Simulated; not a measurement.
# Pulling apart: C2, between Pt (111) faces with pyramids, part 6 of 6

Aim: conductance and force as the electrodes are drawn apart.

DFT PBE, plane waves, PAW; relaxation of a junction, electrodes held but for their tips (the session's first sound run).

So far, conductance of the junction (G₀): step 3 (transmission, displacement 0 Å) 0.762; step 5 (displacement 0.3 Å) 0.856; step 7 (displacement 0.6 Å) 0.984; step 9 (displacement 0.9 Å) 1.16; step 11 (displacement 1.3 Å) 1.30.

## Step 14: Transmission, displacement 1.8 Å

This step: DFT PBE, plane waves, PAW; transmission of a junction between electrodes.

The transmission is computed for this geometry in the same way.

input.yaml

```yaml
crystal:
  lattice:
    - [8.4216417639, 0.0, 0.0]
    - [4.210820882, 7.2933557091, 0.0]
    - [0.0, 0.0, 27.3858338385]
  atoms:
    - { symbol: Pt, position: [0.722222222, 0.722222222, 0.0] }
    - { symbol: Pt, position: [0.722222222, 0.055555556, 0.0] }
    - { symbol: Pt, position: [0.722222222, 0.388888889, 0.0] }
    - { symbol: Pt, position: [0.055555556, 0.722222222, 0.0] }
    - { symbol: Pt, position: [0.0555555557, 0.0555555557, 0.0] }
    - { symbol: Pt, position: [0.0555555557, 0.3888888887, 0.0] }
    - { symbol: Pt, position: [0.388888889, 0.722222222, 0.0] }
    - { symbol: Pt, position: [0.3888888887, 0.0555555557, 0.0] }
    - { symbol: Pt, position: [0.388888889, 0.388888889, 0.0] }
    - { symbol: Pt, position: [0.8333333333, 0.8333333333, 0.083695847] }
    - { symbol: Pt, position: [0.833333333, 0.166666667, 0.083695847] }
    - { symbol: Pt, position: [0.833333333, 0.5, 0.083695847] }
    - { symbol: Pt, position: [0.166666667, 0.833333333, 0.083695847] }
    - { symbol: Pt, position: [0.1666666667, 0.1666666667, 0.083695847] }
    - { symbol: Pt, position: [0.166666667, 0.5, 0.083695847] }
    - { symbol: Pt, position: [0.5, 0.833333333, 0.083695847] }
    - { symbol: Pt, position: [0.5, 0.166666667, 0.083695847] }
    - { symbol: Pt, position: [0.5, 0.5, 0.083695847] }
    - { symbol: Pt, position: [0.9444444443, 0.9444444443, 0.167391695] }
    - { symbol: Pt, position: [0.944444444, 0.277777778, 0.167391695] }
    - { symbol: Pt, position: [0.9444444443, 0.6111111113, 0.167391695] }
    - { symbol: Pt, position: [0.277777778, 0.944444444, 0.167391695] }
    - { symbol: Pt, position: [0.277777778, 0.277777778, 0.167391695] }
    - { symbol: Pt, position: [0.277777778, 0.611111111, 0.167391695] }
    - { symbol: Pt, position: [0.6111111113, 0.9444444443, 0.167391695] }
    - { symbol: Pt, position: [0.611111111, 0.277777778, 0.167391695] }
    - { symbol: Pt, position: [0.611111111, 0.611111111, 0.167391695] }
    - { symbol: Pt, position: [0.3938850252, 0.3938850252, 0.2464225281] }
    - { symbol: Pt, position: [0.7122299496, 0.3938850252, 0.2464225281] }
    - { symbol: Pt, position: [0.3938850252, 0.7122299496, 0.2464225281] }
    - { symbol: Pt, position: [0.5, 0.5, 0.3671933102] }
    - { symbol: C, position: [0.5, 0.5, 0.433987416] }
    - { symbol: C, position: [0.5, 0.5, 0.482316736] }
    - { symbol: Pt, position: [0.5, 0.5, 0.5491108418] }
    - { symbol: Pt, position: [0.6061149748, 0.6061149748, 0.6698816239] }
    - { symbol: Pt, position: [0.2877700504, 0.6061149748, 0.6698816239] }
    - { symbol: Pt, position: [0.6061149748, 0.2877700504, 0.6698816239] }
    - { symbol: Pt, position: [0.388888889, 0.388888889, 0.748912457] }
    - { symbol: Pt, position: [0.388888889, 0.722222222, 0.748912457] }
    - { symbol: Pt, position: [0.3888888887, 0.0555555557, 0.748912457] }
    - { symbol: Pt, position: [0.722222222, 0.388888889, 0.748912457] }
    - { symbol: Pt, position: [0.722222222, 0.722222222, 0.748912457] }
    - { symbol: Pt, position: [0.722222222, 0.055555556, 0.748912457] }
    - { symbol: Pt, position: [0.0555555557, 0.3888888887, 0.748912457] }
    - { symbol: Pt, position: [0.055555556, 0.722222222, 0.748912457] }
    - { symbol: Pt, position: [0.0555555557, 0.0555555557, 0.748912457] }
    - { symbol: Pt, position: [0.5, 0.5, 0.832608305] }
    - { symbol: Pt, position: [0.5, 0.833333333, 0.832608305] }
    - { symbol: Pt, position: [0.5, 0.166666667, 0.832608305] }
    - { symbol: Pt, position: [0.833333333, 0.5, 0.832608305] }
    - { symbol: Pt, position: [0.8333333333, 0.8333333333, 0.832608305] }
    - { symbol: Pt, position: [0.833333333, 0.166666667, 0.832608305] }
    - { symbol: Pt, position: [0.166666667, 0.5, 0.832608305] }
    - { symbol: Pt, position: [0.166666667, 0.833333333, 0.832608305] }
    - { symbol: Pt, position: [0.1666666667, 0.1666666667, 0.832608305] }
    - { symbol: Pt, position: [0.611111111, 0.611111111, 0.916304152] }
    - { symbol: Pt, position: [0.6111111113, 0.9444444443, 0.916304152] }
    - { symbol: Pt, position: [0.611111111, 0.277777778, 0.916304152] }
    - { symbol: Pt, position: [0.9444444443, 0.6111111113, 0.916304152] }
    - { symbol: Pt, position: [0.9444444443, 0.9444444443, 0.916304152] }
    - { symbol: Pt, position: [0.944444444, 0.277777778, 0.916304152] }
    - { symbol: Pt, position: [0.277777778, 0.611111111, 0.916304152] }
    - { symbol: Pt, position: [0.277777778, 0.944444444, 0.916304152] }
    - { symbol: Pt, position: [0.277777778, 0.277777778, 0.916304152] }
kpoints:
  mp_grid: { grid: [4, 4, 1] }
scf:
  occupations: { method: fermi_dirac, width: 0.1 }
hamiltonian:
  xc: pbe
output:
  transmission:
    leads: [[55, 0]]
    e_range: [-0.42, 0.42]
    de: 0.035
    kmesh: [4, 4]
  write_potential: true
  write_density: true
  volumetric_format: npy
```

Started as:

```sh
$ dft run input.yaml --threads 8 --pin off --max-ram 49152MiB --backend cuda --events-out ev --progress --plain --runs-dir out
```

Numbers of over 12 decimals in the logs are rounded to 6 here.

What it wrote:

```text
[...]
GPU FFT provider: cuFFT
GPU libraries: cuBLAS 13.8.2, cuFFT 12.4.0, cuSOLVER 12.3.4
Crystal: 64 atoms, lattice volume = 1682.093 Å³
Basis set: ecut = 420 eV, 32761 PW (Γ)
Bands: 675, of which v1, the nominal top of the filled ones, is band 562 counted from 1 (561 counted from 0)
Symmetry: 12 space group operations
[...]
k-points: 4 of 16
[...]
--- Transmission ---
  basis      : 547 plane waves across, 48 finite elements along
  points     : 4, standing for a mesh of 4 x 4
  on the GPU : 4 of these points
[...]
filled         : 27.3 meV over the level at which it is neutral
    channels       : 1.568750e1 a spin
[...]
junction   : crystal 0 to crystal 0, -0.45 to 24.65 Å
    transmission   : 1.425549e0 a spin
[...]
resistance     : 5.2953e-3 Ω µm² beyond half of each lead's own
[key lines of the parts left out:]
SCF converged after 14 iterations
Free energy (F): -776905.556022 eV
Fermi energy:    10.470745 eV
```

The job ended after 3.4 min (1 × NVIDIA H100 80GB HBM3 with 8 threads of AMD EPYC 7R13 (Zen 3), shared host; peak memory 4.4 GiB).

The conductance is 1.36 G₀. The conductance is 1.0 times that of the last run that gave one. The lead's Hamiltonian steps by 58.9 meV, which the program calls too much for a lead. The largest term of the program's error estimate is over 1000 %, from the steps of its leads' Hamiltonians or their offsets.

## Step 15: Comparing the runs

Times are for 1 × NVIDIA H100 80GB HBM3 with 8 threads of AMD EPYC 7R13 (Zen 3), shared host. The runs compared:

```
no.  displacement (Å)  conductance at 300 K (G₀)     time  memory (GiB)
  1                 0                     0.7623  3.7 min           4.2
  2               0.3                     0.8555  3.2 min           4.1
  3               0.6                     0.9841  3.3 min           4.1
  4               0.9                      1.156  3.3 min           4.1
  5               1.3                      1.301  3.4 min           4.3
  6               1.8                      1.359  3.4 min           4.4
```

The runs together. Transmission against energy, zero at the Fermi level:

```csv
energy (eV),0,0.3,0.6,0.9,1.3,1.8
-0.420,1.42,1.42,1.62,2.03,2.14,1.97
-0.385,1.59,1.65,1.84,2.06,1.95,1.66
-0.350,1.83,1.86,1.97,2.01,1.70,1.30
-0.315,1.94,1.97,2.00,1.72,1.21,0.860
-0.280,1.74,1.77,1.67,1.29,0.972,0.659
-0.245,1.54,1.55,1.46,1.25,1.01,0.647
-0.210,1.41,1.41,1.35,1.23,1.09,0.707
-0.175,1.36,1.37,1.33,1.23,1.15,0.784
-0.140,1.23,1.23,1.18,1.10,1.01,0.825
-0.070,0.966,1.06,1.11,1.15,1.16,0.930
-0.035,0.702,0.764,0.827,0.913,1.05,1.08
0.000,0.614,0.745,0.906,1.07,1.28,1.43
0.035,0.755,0.852,1.00,1.30,1.62,1.66
0.070,0.960,1.07,1.25,1.57,1.96,1.71
0.140,1.62,1.88,1.93,1.84,1.27,0.598
0.175,1.90,1.68,1.34,1.09,0.761,0.380
0.210,1.41,1.11,0.922,0.820,0.604,0.312
0.245,0.990,0.788,0.665,0.589,0.445,0.247
0.280,0.786,0.642,0.549,0.481,0.353,0.197
0.350,0.574,0.481,0.416,0.362,0.262,0.150
0.385,0.509,0.429,0.373,0.326,0.238,0.138
0.420,0.458,0.388,0.340,0.299,0.220,0.129
```

## Step 16: Results

```
conductance at 0 Å                                              : 0.762 G₀
conductance at 0.3 Å                                            : 0.856 G₀
conductance at 0.6 Å                                            : 0.984 G₀
conductance at 0.9 Å                                            : 1.16 G₀
conductance at 1.3 Å                                            : 1.30 G₀
conductance at 1.8 Å                                            : 1.36 G₀
largest mean force between two steps, from the relaxed energies : 4.82 nN
```

Along the trace the conductance goes from 0.762 G₀ to 1.36 G₀. The mean force, from the relaxations' energies at zero smearing, peaks at 4.82 nN between 0.6 and 0.9 Å, and it has not fallen to half of that by the last step, so the contact still bears load. From the first step to the last, the distance that grows most is that between a tip atom and the electrode behind it, from 2.74 to 3.65 Å. Only 10 atoms are free, and every relaxation keeps 12 symmetry operations or more, which bars some slips and sideways moves. On the relaxations' thin mesh such forces are good to some tenths of a nN. Each step is relaxed from the one before without thermal motion; a real trace also samples thermal rearrangements. Transport is coherent and elastic here: the atoms are frozen, so scattering by vibrations plays no part. The free region is short: held atoms still bear up to 0.9 eV/Å after a relaxation. Spin-orbit coupling is left out, which matters for the bands of heavy atoms. In 6 runs the program finds the step of the lead's Hamiltonian too large, so longer leads may change the transmission. One term of the program's error estimate for a conductance, of a junction or of the perfect wire, exceeds 1000 % in this session. A junction with open d shells ran without spin, and none was tried there; atoms at the junction may want a moment.

[Logs are printed without paths, hosts, clocks, repeated set-up lines and the standing remarks that a program may print on its own settings, such as how far it seeks lower states.]

[Hosts, paths, dates, database ids (printed as entryN), source tags and the programs' standing remarks are cut or masked in the printed files.]
